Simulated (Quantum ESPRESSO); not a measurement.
# bismuthene, 1 layer: a series in biaxial strain, part 3 of 6

What law, if any, do the results for bismuthene, 1 layer follow against biaxial strain?

Quantum ESPRESSO 7.5; plane-wave DFT, PBE, GBRV ultrasoft pseudopotentials.

So far. Step 2 (Variable-cell relaxation of the reference):  The last row is no step: it is a fresh SCF in the final cell with a new plane-wave basis, -0 meV from the row before. Step 3 (Relaxation with pw.x, -4 %): The relaxation lowers the energy by 11 meV an atom.

## Step 4: SCF with pw.x, -4 %

The self-consistent run of this member.

The input, m0.scf.in:

```
&control
  prefix = 'm0.scf'
  outdir = './out'
  pseudo_dir = './pseudo'
  calculation = 'scf'
  tprnfor = .true.
/
&system
  ibrav = 0
  nat = 2
  ntyp = 1
  ecutwfc = 40
  ecutrho = 200
  occupations = 'smearing'
  smearing = 'fd'
  degauss = 0.002
  nbnd = 19
/
&electrons
  conv_thr = 1e-09
  mixing_beta = 0.4
  electron_maxstep = 120
  mixing_mode = 'plain'
/
ATOMIC_SPECIES
  Bi  208.9804  bi_pbe_v1.uspp.F.UPF
CELL_PARAMETERS angstrom
  4.16484757920000 0.00000000000000 0.00000000000000
  -2.08242379008000 3.60686380704000 0.00000000000000
  0.00000000000000 0.00000000000000 16.74000000000000
ATOMIC_POSITIONS crystal
  Bi  0.666666666700 0.333333333300 0.446283018300
  Bi  0.333333333300 0.666666666700 0.553716981700
K_POINTS automatic
  12 12 1 0 0 0
```

The run is started by

```
$ OMP_NUM_THREADS=1 mpirun -n 4 pw.x -nk 4 -in m0.scf.in > m0.scf.out
```

The program printed:

```text
[banner, memory and clock lines left out]
Program PWSCF v.7.5 starts
[citation notice left out]

[...]
Message from routine setup:
[...]
bravais-lattice index     =            0
     lattice parameter (alat)  =       7.8704  a.u.
     unit-cell volume          =    1696.9964 (a.u.)^3
     number of atoms/cell      =            2
     number of atomic types    =            1
     number of electrons       =        30.00
     number of Kohn-Sham states=           19
     kinetic-energy cutoff     =      40.0000  Ry
     charge density cutoff     =     200.0000  Ry
     scf convergence threshold =      1.0E-09
     mixing beta               =       0.4000
     number of iterations used =            8  plain     mixing
     Exchange-correlation= SLA  PW   PBE  PBE
                           (   1   4   3   4   0   0   0)

[...]
PseudoPot. # 1 for Bi read from file:
     ./pseudo/bi_pbe_v1.uspp.F.UPF
     Pseudo is Ultrasoft + core correction, Zval = 15.0
     Generated by new atomic code, or converted to UPF format
     Using radial grid of  899 points,  6 beta functions with:
                l(1) =   0
                l(2) =   0
                l(3) =   1
                l(4) =   1
                l(5) =   2
                l(6) =   2
     Q(r) pseudized with  6 coefficients,  rinner =    1.000   1.000   1.000
                                                       1.000   1.000

     atomic species   valence    mass     pseudopotential
     Bi               15.00   208.98040     Bi( 1.00)

     12 Sym. Ops., with inversion, found

[...]
number of k points=    19  Fermi-Dirac smearing, width (Ry)=  0.0020
[...]
Dense  grid:    81041 G-vectors     FFT dimensions: (  36,  36, 144)

     Smooth grid:    57931 G-vectors     FFT dimensions: (  32,  32, 128)

     Check: negative core charge=   -0.000006

     Initial potential from superposition of free atoms

     starting charge      27.9999, renormalised to      30.0000

     negative rho (up, down):  9.957E-02 0.000E+00
     Starting wfcs are   18 randomized atomic wfcs +    1 random wfcs

     per-process dynamical memory:    56.3 Mb

     Self-consistent Calculation

     iteration #  1     ecut=    40.00 Ry     beta= 0.40
     Davidson diagonalization with overlap
     ethr =  1.00E-02,  avg # of iterations =  8.4

     negative rho (up, down):  9.243E-02 0.000E+00

     total energy              =    -370.39313180 Ry
     estimated scf accuracy    <       1.44611420 Ry

     iteration #  2     ecut=    40.00 Ry     beta= 0.40
[...]
negative rho (up, down):  9.303E-02 0.000E+00

[...]
total energy              =    -370.49440568 Ry
     estimated scf accuracy    <       0.13319336 Ry

     iteration #  3     ecut=    40.00 Ry     beta= 0.40
[...]
negative rho (up, down):  9.445E-02 0.000E+00

[...]
total energy              =    -370.52369217 Ry
     estimated scf accuracy    <       0.00590120 Ry

     iteration #  4     ecut=    40.00 Ry     beta= 0.40
[...]
negative rho (up, down):  9.613E-02 0.000E+00

[...]
total energy              =    -370.52522342 Ry
     estimated scf accuracy    <       0.00088677 Ry

     iteration #  5     ecut=    40.00 Ry     beta= 0.40
[...]
negative rho (up, down):  9.600E-02 0.000E+00

[...]
total energy              =    -370.52526418 Ry
     estimated scf accuracy    <       0.00021009 Ry

     iteration #  6     ecut=    40.00 Ry     beta= 0.40
[...]
negative rho (up, down):  9.600E-02 0.000E+00

[...]
total energy              =    -370.52529770 Ry
     estimated scf accuracy    <       0.00000479 Ry

[...]
iteration #  9     ecut=    40.00 Ry     beta= 0.40
[...]
negative rho (up, down):  9.606E-02 0.000E+00

[...]
total energy              =    -370.52529963 Ry
     estimated scf accuracy    <       0.00000012 Ry

     iteration # 10     ecut=    40.00 Ry     beta= 0.40
[...]
negative rho (up, down):  9.606E-02 0.000E+00

[...]
total energy              =    -370.52529965 Ry
     estimated scf accuracy    <          1.3E-09 Ry

     iteration # 11     ecut=    40.00 Ry     beta= 0.40
[...]
negative rho (up, down):  9.606E-02 0.000E+00

[...]
total energy              =    -370.52529966 Ry
     estimated scf accuracy    <          1.3E-09 Ry

     iteration # 12     ecut=    40.00 Ry     beta= 0.40
[...]
negative rho (up, down):  9.606E-02 0.000E+00

[...]
End of self-consistent calculation

          k = 0.0000 0.0000 0.0000 (  7197 PWs)   bands (ev):

   -22.8896 -22.8896 -22.7464 -22.7464 -22.7352 -22.5560 -22.5560 -22.5324
   -22.4281 -22.4281 -12.8845  -8.8089  -1.3771   0.1676   0.1676   0.7231
     2.6619   2.6619   3.2935

          k = 0.0000 0.0962 0.0000 (  7203 PWs)   bands (ev):

   -22.8885 -22.8838 -22.7466 -22.7421 -22.7317 -22.5584 -22.5567 -22.5336
   -22.4367 -22.4284 -12.8140  -8.8153  -1.3396  -0.7586  -0.0124   1.4263
     2.3082   2.7947   3.4093

[...]
the Fermi energy is     0.3975 ev

!    total energy              =    -370.52529966 Ry
     estimated scf accuracy    <          1.0E-11 Ry
     smearing contrib. (-TS)   =      -0.00000025 Ry
     internal energy E=F+TS    =    -370.52529942 Ry

     The total energy is F=E-TS. E is the sum of the following terms:
     one-electron contribution =    -793.85873965 Ry
     hartree contribution      =     404.36792946 Ry
     xc contribution           =    -129.22801008 Ry
     ewald contribution        =     148.19352086 Ry

     convergence has been achieved in  12 iterations

     negative rho (up, down):  9.606E-02 0.000E+00

     Forces acting on atoms (cartesian axes, Ry/au):

     atom    1 type  1   force =     0.00000000    0.00000000   -0.00027475
     atom    2 type  1   force =    -0.00000000   -0.00000000    0.00027475

     Total force =     0.000389     Total SCF correction =     0.000013

[...]
```

Wall time 15 s (4 MPI ranks of Arm Neoverse V1, shared host); peak memory 0.46 GiB; 62 s of CPU time.

Read from the output:

- free energy: -5041.2535 eV
- Fermi energy: 0.3975 eV
- valence top, on the run's zero: 0.1676 eV
- conduction bottom, on the run's zero: 0.6630 eV
- gap by band count: 0.4954 eV

## Step 5: Electrostatic potential, -4 %

plot_num = 11 writes the bare and Hartree potential, from which vacuum levels or, in a crystal, the mean potential are read.

The input, m0.pot.in:

```
&inputpp
  prefix = 'm0.scf'
  outdir = './out'
  filplot = 'm0.pot.dat'
  plot_num = 11
/
```

The run is started by

```
$ OMP_NUM_THREADS=1 mpirun -n 4 pp.x -in m0.pot.in > m0.pot.out
```

The program printed:

```text
[banner, memory and clock lines left out]
Program POST-PROC v.7.5 starts

          URL

     ./out/m0.scf.save/

     IMPORTANT: XC functional enforced from input :
     Exchange-correlation= PBE
                           (   1   4   3   4   0   0   0)
     Any further DFT definition will be discarded
     Please, verify this is what you really want

     Check: negative core charge=   -0.000006

     negative rho (up, down):  9.606E-02 0.000E+00

     Calling punch_plot, plot_num =  11
     Writing data to file  m0.pot.dat
     Message from routine chdens:
     namelist plot not found or invalid, exiting
```

Wall time 0.89 s (4 MPI ranks); peak memory 0.1 GiB; 3.2 s of CPU time.

Numbers from this step:

| Item | Value |
| --- | --- |
| slope of the potential above | 3.56e-4 eV/Å |
| upper vacuum line continued to the top atoms, over the valence top | 3.684 eV |
| slope of the potential below | -3.00e-4 eV/Å |
| lower vacuum line continued to the bottom atoms, over the valence top | 3.684 eV |
| vacuum level at the upper face over the valence top of the mesh | 3.686 eV |
| vacuum level at the lower face over the valence top of the mesh | 3.686 eV |

Electrostatic potential energy of an electron; zero at the highest filled level of the SCF mesh. Table of potential energy, planar mean by z:

```
z (Å)  potential energy, planar mean (eV)
  0.0                                3.69
  0.5                                3.69
  1.0                                3.69
  1.5                                3.69
  2.0                                3.69
  2.5                                3.69
  3.0                                3.69
  3.5                                3.68
  4.0                                3.68
  4.5                                3.66
  5.0                                3.60
  5.5                                3.40
  6.0                                2.69
  6.5                               0.190
  7.0                               -7.80
  7.5                               -13.2
  8.0                               -7.88
  8.5                               -4.88
  9.0                               -11.6
  9.5                               -11.7
 10.0                               -2.97
 10.5                                1.87
 11.0                                3.17
 11.5                                3.54
 12.0                                3.64
 12.5                                3.67
 13.0                                3.68
 13.5                                3.68
 14.0                                3.69
 14.5                                3.69
 15.0                                3.69
 15.5                                3.69
 16.0                                3.69
 16.5                                3.69
```

[end of part 3 of 6]

[Logs are printed without paths, hosts, clocks, repeated set-up lines and the standing remarks that a program may print on its own settings, such as how far it seeks lower states.]

[Hosts, paths, dates, database ids (printed as entryN), source tags and the programs' standing remarks are cut or masked in the printed files.]

[Maps of the electrostatic potential energy from the unnamed code leave out the sawtooth potential of an applied field or a dipole correction, so their vacuum need not be flat; planar profiles and work functions include it.]
